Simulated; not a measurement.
# A ladder of settings on liquid propylene carbonate at 300 K (117 atoms), part 2 of 3

Aim: see how far forces, energy, pressure and gap of liquid propylene carbonate at 300 K (117 atoms) move when the settings change, and what each change costs. A setting counts as converged where the r.m.s. difference of forces stays under 1 % of the r.m.s. force.

Kohn-Sham DFT, PBE+D3(BJ), PAW (set soft_2), plane waves.

The cell: 36 C, 27 O and 54 H. The network of contacts between molecules at the start is that of the classical potential that made the cell. Sampling is at Γ alone, for a cell whose shortest periodic width is 11 Å.

So far. Step 3 (Support functions low): Forces differ from the reference by 5.9 meV/Å r.m.s., 0.54 % of their size, within a tolerance of 1 %; the energy by -4.5 meV/atom and the pressure by -0.026 GPa. It took 95 s and 13 cycles; the reference's time can't be set against it, since the two runs asked for unlike analyses. Step 4 (Dispersion D4): Forces differ from the reference by 14 meV/Å r.m.s., 1.3 % of their size; the pressure by -0.024 GPa.

## Step 5: Support functions high

The cell is solved in localised support functions.

This step: Kohn-Sham DFT, PBE+D3(BJ), PAW (set soft_2), localised support functions (high).

Contents of input.yaml:

```yaml
crystal:
  lattice:
    - [10.83035, 0.0, 0.0]
    - [0.0, 10.83035, 0.0]
    - [0.0, 0.0, 10.83035]
  atoms:
    [... the 117 atom lines of step 2 ...]
kpoints:
  mp_grid: { grid: [1, 1, 1] }
hamiltonian:
  xc: pbe
  dispersion: d3bj
scf:
  occupations: { method: fixed }
  eigensolver: { kind: { support_functions: { accuracy: high } } }
  max_iter: 150
output:
  forces: true
  stress: true
  populations: true
  dos:
    method: { smearing: { sigma: 0.08 } }
    de: 0.1
    projected: { site_lists: { C: [C], H: [H], O: [O] } }
  eigenvalues: true
```

Started as:

```bash
$ dft run input.yaml --threads 4 --pin off --max-ram 8192MiB --backend cpu --events-out ev --progress --plain --runs-dir out
```

Numbers of over 12 decimals in the logs are rounded to 6 here.

What it wrote:

```text
Warning: scf.eigensolver.kind.support_functions: disabling space-group detection — the functions' gradient is summed over unrotated k-points, so no spatial operation reduces the k-mesh or symmetrises the density; time reversal is kept, so that k and −k are solved as one point where they differ and the mesh holds both, and exact exchange and, on two spinor components, a DFT+U term hold to it where the run has them: [...]
Warning: basis.ecutwfc = 631 eV, auto-derived: no grid that the accuracy of the support functions lays serves the files at the lower one that their records recommend; a deck with other species or settings can derive another value
settings of this run that can trade accuracy for cost: scf.eigensolver.kind.support_functions [...]
Engine: dft, aarch64-unknown-linux-gnu
Pseudopotentials: kind: paw
Pseudopotential: C, paw, valence charge 4, recommended cutoff 420 eV (normal), C.paw
Pseudopotential: O, paw, valence charge 6, recommended cutoff 420 eV (normal), O.paw
Pseudopotential: H, paw, valence charge 1, recommended cutoff 420 eV (normal), H.paw
Functional definition: PBE
  parameter kappa = 0.804
  parameter beta = 0.066725
  exchange = pbe_x(kappa = kappa, mu = beta*pi^2/3)
  correlation = pbe_c(beta = beta)
Error: memory limit exceeded: the `scf loop` phase needs 9.01 GiB against the run's memory maximum of 8.00 GiB; largest carriers: support functions 6.26 GiB, kept support functions 1.01 GiB, density mixer 0.54 GiB, unmodelled-tail allowance 0.36 GiB, ion tables 0.31 GiB; [...]
with nothing else changed it takes a maximum of at least 9.01 GiB, with nothing to spare, and 9.92 GiB leaves up to a tenth: --max-ram 9.92GiB where that set the maximum, else more of the term that did, and with no share typed, where 9.92 GiB is over 0.88 of the host's memory or its container's limit, [...]
```

Elapsed: 3.6 s, on 4 threads of Arm Neoverse V2, shared host; peak memory 0.54 GiB.

The run ended with an error.

The program's message: “Error: memory limit exceeded: the `scf loop` phase needs 9.01 GiB against the run's memory maximum of 8.00 GiB; largest carriers: support functions 6.26 GiB, kept support functions 1.01 GiB, density m …”

The refusal is over memory: the job needs 9.01 GiB where 8.00 GiB were allowed.

## Step 6: Support functions high

After the refusal for memory the run is tried again with basis.xc_grid typed, in the hope of saving memory. Against the reference, the basis becomes support functions and the exchange-correlation grid changes.

Changes to input.yaml since step 5:

```diff
@@ -25 +25,3 @@
   eigenvalues: true
+basis:
+  xc_grid: 1
```

What it wrote:

```text
Warning: scf.eigensolver.kind.support_functions: disabling space-group detection — the functions' gradient is summed over unrotated k-points, so no spatial operation reduces the k-mesh or symmetrises the density; time reversal is kept, so that k and −k are solved as one point where they differ and the mesh holds both, and exact exchange and, on two spinor components, a DFT+U term hold to it where the run has them: [...]
Warning: basis.ecutwfc = 631 eV, auto-derived: no grid that the accuracy of the support functions lays serves the files at the lower one that their records recommend; a deck with other species or settings can derive another value
Warning: support functions under the default level of basis.xc_grid: at basis.xc_grid: 1 exchange and correlation are summed on fewer points, where forces can miss the bounds of the functions' level; take no difference of energies between a run at 1 and one at another level, and run at basis.xc_grid: [...]
settings of this run that can trade accuracy for cost: scf.eigensolver.kind.support_functions [...]
Engine: dft, aarch64-unknown-linux-gnu
Pseudopotentials: kind: paw
Pseudopotential: C, paw, valence charge 4, recommended cutoff 420 eV (normal), C.paw
Pseudopotential: O, paw, valence charge 6, recommended cutoff 420 eV (normal), O.paw
Pseudopotential: H, paw, valence charge 1, recommended cutoff 420 eV (normal), H.paw
[... 5 lines on functional and potentials left out ...]
Error: memory limit exceeded: the `scf loop` phase needs 8.97 GiB against the run's memory maximum of 8.00 GiB; largest carriers: support functions 6.26 GiB, kept support functions 1.01 GiB, density mixer 0.54 GiB, unmodelled-tail allowance 0.36 GiB, iteration grids 0.32 GiB; [...]
with nothing else changed it takes a maximum of at least 8.98 GiB, with nothing to spare, and 9.87 GiB leaves up to a tenth: --max-ram 9.87GiB where that set the maximum, else more of the term that did, and with no share typed, where 9.87 GiB is over 0.88 of the host's memory or its container's limit, [...]
```

The job ended after 3.6 s (4 threads; peak memory 0.54 GiB).

The run ended with an error.

The program's message: “Error: memory limit exceeded: the `scf loop` phase needs 8.97 GiB against the run's memory maximum of 8.00 GiB; largest carriers: support functions 6.26 GiB, kept support functions 1.01 GiB, density m …”

The refusal is over memory: the job needs 8.97 GiB where 8.00 GiB were allowed.

## Step 7: Cutoff 200 eV

The basis is cut, and this run measures the price in accuracy. It goes from 420 to 200 eV.

This step: Kohn-Sham DFT, PBE+D3(BJ), PAW (set soft_2), plane waves.

input.yaml, the sections that differ from step 6:

```yaml
scf:
  occupations: { method: fixed }
output:
  forces: true
  stress: true
  populations: true
  dos:
    method: { smearing: { sigma: 0.1 } }
    de: 0.1
    projected: { site_lists: { C: [C], H: [H], O: [O] } }
  eigenvalues: true
basis:
  ecutwfc: "200 eV"
# crystal, kpoints, hamiltonian: as in step 6
```

What it wrote:

```text
Warning: basis.ecutwfc = 200 eV is below the records' recommended 420 eV, and the density's cutoff is lower with it unless basis.ecutrho_ratio is high enough to keep the records' density cutoff: compare with a run at a higher cutoff
[...]
Crystal: 117 atoms, lattice volume = 1270.362 Å³
Basis set: ecut = 200 eV, 8217 PW (Γ), exchange–correlation on 100×100×100 points (8 copies of the dense FFT grid, shifted against one another)
Bands: 297, of which v1, the nominal top of the filled ones, is band 180 counted from 1 (179 counted from 0)
Symmetry: 1 space group operations
[...]
k-points: 1
[...]
SCF iter   1: F=—  HF=-24973.491214 eV  |F-HF|=—  |Δ(HF+E_count)|=         —  Δρ=9.01e-2  dr2=3.76e1  ethr=1.77e-3  ⟨swp⟩=5.0  Hψ=1013  notcnv=0  defer=115
[...]
SCF iter  11: F=-24959.959225 eV  HF=-24959.959225 eV  |F-HF|=2.36e-8  |Δ(HF+E_count)|=   8.57e-8  Δρ=2.06e-6  dr2=5.55e-8  ethr=2.78e-11  ⟨swp⟩=15.0  Hψ=2001  notcnv=0
SCF 1 converged in 11 iterations: F = -24959.959225 eV  dr2 = 5.55e-8
[...]
SCF converged after 11 iterations
Free energy (F): -24959.959225 eV
[...]
Internal energy: -24959.959225 eV  (E = F + TS)
E sigma→0 (E₀):  -24959.959225 eV
Fermi energy:    -1.115177 eV
[...]
--- Forces (eV/Å), atoms counted from 1 ---
  atom   1  C      0.23550634    -0.61330155    -0.13535766
  atom   2  C      1.25872867    -2.39563023    -0.61613146
  atom   3  C     -1.27203801    -3.14662661     2.21065852
  atom   4  O     -0.29024329     1.01890621    -0.07283011
  atom   5  C     -2.01867392     4.18628732     0.80254375
  atom   6  O      0.70899109    -1.39237555    -0.68357557
  atom   7  O     -0.66586240     1.96735522    -1.64805403
  atom   8  H     -0.46755044     0.59743979     0.92728819
  atom   9  H      1.30002794     0.14245853    -1.21254328
  atom  10  H      0.29908997    -0.11382004     0.31423127
  atom  11  H      0.30460647     0.16820811     0.12298414
  atom  12  H     -0.09175909    -0.45215468     0.07210659
  atom  13  H      0.81911536     0.13564951    -0.22184236
  atom  14  C     -0.13212732    -1.19097852     2.93758298
[...]
atom 116  H      0.08658262     0.90487657     0.03074151
  atom 117  H     -0.24034681     0.89483783    -0.37991976
  max |Σ_I F_I| component: 1.07e-3 eV/Å
--- Stress (GPa, compression-positive) ---
        3.474848       1.188876       0.087166
        1.188877       4.027091      -1.096591
        0.087164      -1.096590       4.431296
  P = ⅓ Tr σ = 3.9777 GPa (39.777 kbar)
--- Band table (eV) ---
[...]
--- Löwdin populations: 117 sites ---
  site symbol       q [e]
     0      C      4.4978
     1      C      3.8660
     2      C      4.0481
[...]
116      H      0.7893
  spilling = 0.012747 (of n_electrons = 360.000000)
```

The job ended after 6.8 s (4 threads; peak memory 0.62 GiB).

The program notes that the cutoff lies under the one recommended for these potentials.

Forces differ from the reference by 813 meV/Å r.m.s., 73 % of their size, far over a tolerance of 1 %; the energy by +2092 meV/atom, the pressure by +2.0 GPa and the gap by +0.089 eV. The setting is coarser than the default on purpose.

## Step 8: A run with a doubtful setting

A doubtful change is made on purpose, to see how the program answers.

This step: Kohn-Sham DFT, PBE+D3(BJ)+U, PAW (set soft_2), plane waves.

input.yaml, the sections that differ from step 7:

```yaml
hamiltonian:
  xc: pbe
  dispersion: d3bj
  hubbard: { sites: [{ species: C, l: p, u_eff: -5.0 }] }
scf:
  occupations: { method: fixed }
  max_iter: 80
output:
  forces: true
# crystal, kpoints: as in step 7
# basis: removed
```

What it wrote:

```text
C: projections on atomic orbitals take those of the free atom [He] 2s2 2p2, of charge +0.00 (hamiltonian.pseudopotentials.projection_atoms); the dataset's partial waves leave at most 3.7e-9 of an orbital's norm unspanned inside its sphere
O: projections on atomic orbitals take those of the free atom [He] 2s2 2p4, of charge +0.00 (hamiltonian.pseudopotentials.projection_atoms); the dataset's partial waves leave at most 1.9e-8 of an orbital's norm unspanned inside its sphere
H: projections on atomic orbitals take those of the free atom 1s1, of charge +0.00 (hamiltonian.pseudopotentials.projection_atoms); the dataset's partial waves leave at most 1.2e-11 of an orbital's norm unspanned inside its sphere
[...]
Crystal: 117 atoms, lattice volume = 1270.362 Å³
Basis set: ecut = 420 eV, 24837 PW (Γ), exchange–correlation on 150×150×150 points (8 copies of the dense FFT grid, shifted against one another)
Bands: 297, of which v1, the nominal top of the filled ones, is band 180 counted from 1 (179 counted from 0)
Symmetry: 1 space group operations
[...]
k-points: 1
[...]
SCF iter   1: F=—  HF=-25417.706756 eV  |F-HF|=—  |Δ(HF+E_count)|=         —  Δρ=1.17e-1  dr2=1.86e2  ethr=3.10e-3  ⟨swp⟩=5.0  Hψ=932  notcnv=0  defer=113
[...]
SCF iter  13: F=-25335.741897 eV  HF=-25335.741897 eV  |F-HF|=3.42e-8  |Δ(HF+E_count)|=   2.06e-7  Δρ=2.14e-6  dr2=5.44e-8  ethr=2.78e-11  ⟨swp⟩=4.0  Hψ=823  notcnv=0
SCF 1 converged in 13 iterations: F = -25335.741897 eV  dr2 = 5.44e-8
[...]
SCF converged after 13 iterations
Free energy (F): -25335.741897 eV
[...]
Internal energy: -25335.741897 eV  (E = F + TS)
E sigma→0 (E₀):  -25335.741897 eV
Fermi energy:    -1.263266 eV
[...]
--- Forces (eV/Å), atoms counted from 1 ---
  atom   1  C     -0.97503579    -1.26420185    -0.63924420
  atom   2  C      0.60370962    -0.79846067    -0.03239785
  atom   3  C     -1.22081482    -0.69806748     1.86757578
  atom   4  O      0.48104527    -0.54595472    -1.09249740
  atom   5  C     -1.50265564     1.79455776     1.87450878
  atom   6  O     -0.06094747     0.84547334    -0.76707857
  atom   7  O      0.33720742     0.39899437    -1.45535774
  atom   8  H     -0.52892701     0.76376412     1.02112863
  atom   9  H      1.47776634     0.19743648    -1.39851416
  atom  10  H      0.36394440    -0.22146353     0.41941092
  atom  11  H      0.35428935     0.08380973     0.10714027
  atom  12  H     -0.01414803    -0.54945280     0.16825297
  atom  13  H      0.89338650     0.10003771    -0.24381455
  atom  14  C     -0.59415332     0.12823909     3.23924541
[...]
atom 116  H      0.07850598     0.84992673     0.10109544
  atom 117  H     -0.19296042     0.81957529    -0.36323501
  max |Σ_I F_I| component: 1.18e-4 eV/Å
Occupation matrices written to <dir>
```

Elapsed: 11 s, on 4 threads; peak memory 1.3 GiB.

The run converged on the changed input; its numbers don't describe the system as set up.

The fault in the input: a negative U (hamiltonian.hubbard.sites = [{"species": "C", "l": "p", "u_eff": -5.0}]). The fix is to take out hamiltonian.hubbard.sites.

How far it lies from the reference, the plane-wave single point:

```
r.m.s. difference of force components : 91.48 meV/Å
longest difference of force vectors   : 289 meV/Å
force difference over r.m.s. force    : 8.268 %
```

Runs without a result: support functions high (refused); support functions high (refused).

## Step 9: Cost against change

Each row is set against the plane-wave reference (Kohn-Sham DFT, PBE+D3(BJ), PAW (set soft_2), plane waves; r.m.s. force component 1.11 eV/Å). Energies are set beside the reference only for runs with its functional, potentials and electron count. The program adds a Pulay correction for the finite basis to its stress, so pressure follows the cutoff otherwise than in a code without one. Times are for 4 threads of Arm Neoverse V2, shared host. The reference's time includes grids, which some other runs skip.

```
                  run  Δ force, r.m.s. (meV/Å)  share of r.m.s. force (%)  Δ energy (meV/atom)  Δ pressure (GPa)  Δ gap (eV)  cycles   time  host memory (GiB)
            reference                        -                          -                    -                 -           -      10   14 s                1.4
support functions low                     5.95                      0.537                -4.53           -0.0258     -3.0e-4      13   95 s                2.3
        dispersion D4                     14.1                       1.27                    -           -0.0241           0      10   15 s                1.4
        cutoff 200 eV                      813                       73.5                 2092              1.99      0.0895      11  6.8 s               0.62
```

## Step 10: The reference in detail

With the settings judged, the reference run is read for its physics.

Length of the force by element:

```
element  coordination  atoms  mean length of the force (eV/Å)  spread  least  most
      C           all     36                             2.42   0.897  0.901  5.03
      H           all     54                             1.07   0.536  0.184  2.44
      O           all     27                             1.93   0.669   1.01  3.69
```

Löwdin charges by element (they lack the spilled electrons, 0.040 e an atom on average):

```
element  coordination  atoms  mean charge (e)  spread   least    most
      C           all     36           0.0663   0.421  -0.500   0.713
      H           all     54            0.203  0.0131   0.178   0.228
      O           all     27           -0.319  0.0684  -0.441  -0.249
```

States in the cell by windows of 1 eV, zero at the Fermi level; the larger projections on atomic orbitals stand beside the total:

```
from (eV)  to (eV)  total   O p   C p  H s  C s  O s
      -14      -13   12.5   1.5   1.3  2.0  6.8  0.7
      -13      -12    5.5   0.8   0.6  0.8  2.9  0.3
      -12      -11    8.9   1.5   1.5  1.9  3.7  0.2
      -11      -10    9.2   1.8   1.6  1.8  3.6  0.2
      -10       -9   16.2   5.5   4.1  2.4  3.6  0.3
       -9       -8   19.7   7.4   6.2  0.8  2.2  2.8
       -8       -7    3.9   1.2   1.9  0.5  0.1  0.1
       -7       -6   24.6   8.3  10.4  3.3  0.8  1.3
       -6       -5   24.3   7.5   9.8  4.0  1.5  1.1
       -5       -4   30.2  13.0  10.4  3.4  0.4  2.5
       -4       -3   42.4  13.0  19.8  7.6  0.3  1.2
       -3       -2   38.8  17.4  13.2  6.3  0.3  1.3
       -2       -1   18.9   5.6   8.6  3.9  0.2  0.3
       -1        0   48.5  37.1   6.7  3.6  0.2  0.3
        0        1    2.2   1.7   0.3  0.1  0.0  0.0
        1        4    0.0   0.0   0.0  0.0  0.0  0.0
        4        5    0.7   0.3   0.3  0.0  0.1  0.0
```

The curve was stored every 0.100 eV, coarse against its broadening of 0.08 eV, so these counts are rough.

With fixed occupations the program's Fermi level is the highest filled level; weight inside the gap is the broadening of levels at its edges.

Between -23 and -14 eV lie 54 more states.

The levels nearest the highest filled one (over half full), pooled over k-points and spins:

```
level less the highest filled one (eV)  occupation
                                -0.230           2
                                -0.175           2
                                -0.139           2
                                -0.114           2
                               -0.0688           2
                                     0           2
                                  4.99           0
                                  5.28           0
                                  5.47           0
                                  5.62           0
                                  5.67           0
                                  5.80           0
```

(Continued in part 3 of 3.)

[Logs are printed without paths, hosts, clocks, repeated set-up lines and the standing remarks that a program may print on its own settings, such as how far it seeks lower states.]

[Hosts, paths, dates, database ids (printed as entryN), source tags and the programs' standing remarks are cut or masked in the printed files.]
